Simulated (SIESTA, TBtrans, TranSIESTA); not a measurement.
# Transport through 4 layers of Rh in Fe(100), on the host's in-plane sites, part 4 of 4

How much does the conductance of 4 layers of Rh in Fe(100), on the host's in-plane sites change when one lead's moments are turned? The current runs along the third cell vector; the first and last atoms are layers of the leads.

SIESTA 5.4.2, TranSIESTA 5.4.2 and TBtrans 5.4.2; PBE, numerical atomic orbitals (SZP), PseudoDojo norm-conserving files converted to PSML; Green functions with half-infinite leads (the session's first sound run).

So far, conductance (G₀): step 4 (T(E) at 0 V, case parallel) 0.653.

## 6. Self-consistent junction, 0 V, case antiparallel

This step: PBE, numerical atomic orbitals (SZP), PseudoDojo norm-conserving files converted to PSML; open system by non-equilibrium Green functions (TranSIESTA 5.4.2).

System of this step: 4 layers of Rh in Fe(100), on the host's in-plane sites, antiparallel. The cell holds 20 atoms: 16 Fe and 4 Rh. Its edges and angles: a = 2.830 Å, b = 2.830 Å, c = 29.655 Å, α = 90.0°, β = 90.0°, γ = 90.0°. Regions: left electrode layer, 6 atoms (6 Fe); scattering region, 8 atoms (4 Fe and 4 Rh); right electrode layer, 6 atoms (6 Fe). The structure's axis is c.

Changed here: antiparallel.

DEV.fdf reads:

```
SystemLabel DEV
NumberOfAtoms 20
NumberOfSpecies 2
%block ChemicalSpeciesLabel
  1 26 Fe
  2 45 Rh
%endblock ChemicalSpeciesLabel
LatticeConstant 1.0 Ang
%block LatticeVectors
  2.830000 0.000000 0.000000
  0.000000 2.830000 0.000000
  0.000000 0.000000 29.654932
%endblock LatticeVectors
AtomicCoordinatesFormat Ang
%block AtomicCoordinatesAndAtomicSpecies
  0.000000 0.000000 0.707500 1
  1.415000 1.415000 2.122500 1
  0.000000 0.000000 3.537500 1
  1.415000 1.415000 4.952500 1
  0.000000 0.000000 6.367500 1
  1.415000 1.415000 7.782500 1
  0.000000 0.000000 9.197500 1
  1.415000 1.415000 10.612500 1
  0.000000 0.000000 12.196866 2
  1.415000 1.415000 13.950599 2
  0.000000 0.000000 15.704332 2
  1.415000 1.415000 17.458065 2
  0.000000 0.000000 19.042432 1
  1.415000 1.415000 20.457432 1
  0.000000 0.000000 21.872432 1
  1.415000 1.415000 23.287432 1
  0.000000 0.000000 24.702432 1
  1.415000 1.415000 26.117432 1
  0.000000 0.000000 27.532432 1
  1.415000 1.415000 28.947432 1
%endblock AtomicCoordinatesAndAtomicSpecies
%block DM.InitSpin
  1 2.50
  2 2.50
  3 2.50
  4 2.50
  5 2.50
  6 2.50
  7 2.50
  8 2.50
  13 -2.50
  14 -2.50
  15 -2.50
  16 -2.50
  17 -2.50
  18 -2.50
  19 -2.50
  20 -2.50
%endblock DM.InitSpin
XC.Functional GGA
XC.Authors PBE
PAO.BasisSize SZP
PAO.EnergyShift 0.01 Ry
PAO.SplitNorm 0.15
Mesh.Cutoff 300 Ry
ElectronicTemperature 300 K
Spin polarized
MaxSCFIterations 200
SCF.MustConverge true
SCF.DM.Tolerance 0.002
SCF.H.Tolerance 0.03 eV
TS.SCF.DM.Tolerance 0.0001
TS.SCF.H.Tolerance 2.205e-04 Ry
SCF.Mixer.Method Pulay
SCF.Mixer.Weight 0.05
SCF.Mixer.History 10
WriteMullikenPop 1
%block kgrid.MonkhorstPack
  10 0 0 0.0
  0 10 0 0.0
  0 0 2 0.0
%endblock kgrid.MonkhorstPack
%block TS.Elecs
  Left
  Right
%endblock TS.Elecs
%block TS.Elec.Left
  HS ELEC.TSHS
  DM-init bulk
  chemical-potential Left
  semi-inf-direction -A3
  electrode-position 1
  bulk true
  Eta 0.0001 eV
  Out-of-core true
  tbt.Out-of-core false
%endblock TS.Elec.Left
%block TS.Elec.Right
  HS ELECR.TSHS
  DM-init bulk
  chemical-potential Right
  semi-inf-direction +A3
  electrode-position end -1
  bulk true
  Eta 0.0001 eV
  Out-of-core true
  tbt.Out-of-core false
%endblock TS.Elec.Right
%block TS.ChemPots
  Left
  Right
%endblock TS.ChemPots
%block TS.ChemPot.Left
  mu V/2
  contour.eq
    begin
      C-Left
      T-Left
    end
%endblock TS.ChemPot.Left
%block TS.Contour.C-Left
  part circle
  from -110.0 eV + V/2 to -10 kT + V/2
  points 40
  method g-legendre
%endblock TS.Contour.C-Left
%block TS.Contour.T-Left
  part tail
  from prev to inf
  points 10
  method g-fermi
%endblock TS.Contour.T-Left
%block TS.ChemPot.Right
  mu -V/2
  contour.eq
    begin
      C-Right
      T-Right
    end
%endblock TS.ChemPot.Right
%block TS.Contour.C-Right
  part circle
  from -110.0 eV - V/2 to -10 kT - V/2
  points 40
  method g-legendre
%endblock TS.Contour.C-Right
%block TS.Contour.T-Right
  part tail
  from prev to inf
  points 10
  method g-fermi
%endblock TS.Contour.T-Right
TS.Elecs.Neglect.Principal true
TS.Contours.Eq.Pole 2.5 eV
%block TS.Contours.nEq
  neq
%endblock TS.Contours.nEq
%block TS.Contour.nEq.neq
  part line
  from -|V|/2 - 5 kT to |V|/2 + 5 kT
  delta 0.02 eV
  method mid-rule
%endblock TS.Contour.nEq.neq
Diag.ParallelOverK true
SaveElectrostaticPotential true
DM.UseSaveDM true
SolutionMethod transiesta
TS.Voltage 0 eV
TS.SCF.dQ.Converge false
TS.Contours.nEq.Eta 0.005 eV
```

Launch:

```console
$ OMP_NUM_THREADS=1 mpirun -n 4 siesta DEV.fdf > antiparallel.scf0.out
```

The log of the run:

```text
[...]
initatomlists: Number of atoms, orbitals, and projectors:     20   260   360
siesta: k-grid: Number of k-points = 116
ts: Voltage                                         =    0.0000 Volts
Attempting to read DM, EDM from TSDE file... Failed...
Attempting to read DM from file... Failed...
InitMesh: MESH = 30 x 30 x 320 = 288000
[...]
iscf     Eharris(eV)        E_KS(eV)     FreeEng(eV)     dDmax    Ef(eV) dHmax(eV)
[...]
ts-scf:   37   -83924.040987   -83924.038855   -83924.038855  0.000390 -3.916602  0.002269
[...]
ts-scf:   39   -83924.037635   -83924.038331   -83924.038331  0.000150 -3.916602  0.003434
ts-q:   131.623    95.568     0.416    95.568     0.416  0.218E-01 -0.107E-04
ts-scf:   40   -83924.034206   -83924.036276   -83924.036276  0.000068 -3.916602  0.001764
[...]
SCF Convergence by DM+H criterion
max |DM_out - DM_in|         :     0.0000684742
max |H_out - H_in|      (eV) :     0.0017636295
     Q(TS) - Q(dev)          :     0.0218262934
SCF cycle converged after 40 iterations
Total charge                  [Q]  :    162.01091    162.01092    324.02183
Excess charge                [dQ]  :  2.18263E-02
siesta:         Total =  -67309.426659
siesta:         Fermi =      -3.916602
Job completed
```

It took 9.8 min on 4 MPI ranks of Arm Neoverse V1, shared host; peak memory 0.96 GiB.

Numbers from this step:

```
orbitals                         : 260
excess charge of the open region : 0.0218 e
```

Mulliken moment by atom:

```
atom  Mulliken moment (μB)
 Fe1                  2.14
 Fe2                  2.14
 Fe3                  2.14
 Fe4                  2.14
 Fe5                  2.17
 Fe6                  2.22
 Fe7                  2.55
 Fe8                  2.90
 Rh9                  0.31
Rh10                 -0.06
Rh11                  0.06
Rh12                 -0.31
Fe13                 -2.90
Fe14                 -2.55
Fe15                 -2.22
Fe16                 -2.17
Fe17                 -2.14
Fe18                 -2.14
Fe19                 -2.14
Fe20                 -2.14
```

The open region is not held to a fixed charge; it ends 0.022 electron over neutrality, which is small.

## 7. Transmission at zero bias, case antiparallel

This step: PBE, numerical atomic orbitals (SZP), PseudoDojo norm-conserving files converted to PSML; open system by non-equilibrium Green functions (TBtrans 5.4.2).

TBT.fdf reads:

```
TS.Voltage 0 eV
%block TBT.k
  18 0 0 0.0
  0 18 0 0.0
  0 0 1 0.0
%endblock TBT.k
%block TBT.Contour.line
  from -1.02 eV to 1.02 eV
  delta 0.04 eV
  method mid-rule
%endblock TBT.Contour.line
TBT.T.Bulk true
TBT.DOS.Gf true
TBT.T.Eig 0
TBT.Elecs.Eta 0.0001 eV
%include DEV.fdf
```

Launch:

```console
$ OMP_NUM_THREADS=1 mpirun -n 4 tbtrans TBT.fdf > antiparallel.tbt0.out
```

The log of the run:

```text
[set-up: chosen lines alone; mixer, timer, moment and ruler lines and repeats of a warning are left out throughout]
                           *  WELCOME TO TBtrans  *
reinit: Reading from file TBT.fdf
reinit: System Label: DEV
tbt: Number of transport k-points = 164
tbt: Electronic temperature (reference)             =  300.0000 K
tbt: No applied bias
tbt:           >> Electrodes <<
tbt: >> Left
tbt:   Chemical shift                               =    0.000000 eV
tbt:   Electronic temperature                       =  300.000000 K
[...]
Left principal cell is perfect!
 Right principal cell is perfect!
Region (8): [A]-device
  [ 7 -- 14 ]
  [ 1 -- 6 ]
  [ 7 -- 10 ]
  [ 15 -- 20 ]
  [ 11 -- 14 ]
Region (3): [TRI] device region
tbt: [memory] sum of electrode and sparse: 6.332 MB
tbt: Estimated file size of DEV.TBT_UP.nc: 8.401 MB
[...]
Currents (ensure entire Fermi function window):
Left -> Right, V [V] / I [A]:  0.00000     V /  0.00000     A
Left -> Right, V [V] / P [W]:  0.00000     V /  0.00000     W
[...]
tbt: Estimated file size of DEV.TBT_DN.nc: 8.401 MB
[...]
Currents (ensure entire Fermi function window):
Left -> Right, V [V] / I [A]:  0.00000     V /  0.00000     A
Left -> Right, V [V] / P [W]:  0.00000     V /  0.00000     W
```

It took 3.4 min on 4 MPI ranks; peak memory 0.26 GiB.

This step gave:

- transmission of spin up: 0.2214
- transmission of spin down: 0.2214
- conductance: 0.2349 G₀
- conductance per area: 2.27e14 S/m²

Each spin. The transmission, up = down by energy, zero at the Fermi level:

energy (eV), transmission, up = down and a bar from the least value:
```
   -1.000      0.485 ####################
   -0.920      0.559 #########################
   -0.800      0.649 ##############################
   -0.720      0.612 ############################
   -0.600      0.554 ########################
   -0.560      0.644 ##############################
   -0.520      0.633 #############################
   -0.440      0.533 #######################
   -0.320      0.377 #############
   -0.240      0.341 ###########
   -0.160      0.289 ########
   -0.040      0.250 ######
    0.000      0.221 ####
    0.040      0.223 ####
    0.120      0.282 ########
    0.160      0.274 #######
    0.240      0.233 #####
    0.320      0.180 #
    0.440      0.168 #
    0.520      0.168 #
    0.600      0.158 
    0.720      0.243 #####
    0.800      0.298 #########
    0.920      0.417 ################
    1.000      0.444 #################
```

The conductance is 0.235 G0, 0.36 times that of the case parallel. Per area that is a resistance of 0.00440 Ω µm².

## 8. Magnetoresistance

This step: magnetoresistance from the two alignments (SIESTA post-processed).

The two alignments give the magnetoresistance, (G parallel − G antiparallel) / G antiparallel.

This step gave:

```yaml
conductance_parallel: 0.6525 G₀
conductance_antiparallel: 0.2349 G₀
magnetoresistance: 177.8 %
```

## 9. Outcome

```yaml
conductance_parallel: 0.653 G₀
conductance_antiparallel: 0.235 G₀
magnetoresistance: 178 %
```

What this shows: Turning one lead's moments takes the conductance from 0.653 to 0.235 G0, a magnetoresistance of (0.6525 − 0.2349) / 0.2349 = 178 %. In the case parallel the junction passes 48 % of what the lead's channels allow. Its spin polarisation (up − down)/(up + down) at the Fermi level is 60 %, and it runs from 54 to 66 % within 0.08 eV. The geometry stands as built, unrelaxed; at zero bias the first case bears forces up to 0.99 eV/Å on atoms away from the electrode layers. In the case antiparallel T(E), summed over spins, doesn't run one way near the Fermi level; it lies from 0.44 to 0.51 within 0.08 eV. The transverse mesh and the energy step were not refined, so the conductance is not shown to be converged. TranSIESTA warns that the electrodes have fewer than the 20 k-points along the current that it recommends. The film keeps the host's in-plane lattice and layer stacking, a strained phase that need not be stable. On a (100) face fcc and bcc stackings are joined by the ratio c/a, 1 for bcc and 1.41 for fcc; the thickest film has 1.24. Moments are collinear throughout. Of the session's 8 records, 1 is not shown: repeated electrode runs and relaxations, cycles of the same form as earlier ones, some side tests of settings, or summaries that rest on unsound runs.

[Logs are printed without paths, hosts, clocks, repeated set-up lines and the standing remarks that a program may print on its own settings, such as how far it seeks lower states.]

[Hosts, paths, dates, database ids (printed as entryN), source tags and the programs' standing remarks are cut or masked in the printed files.]

[The hand estimate by Mott's formula is printed only where it lies within 25 % of the full integral.]
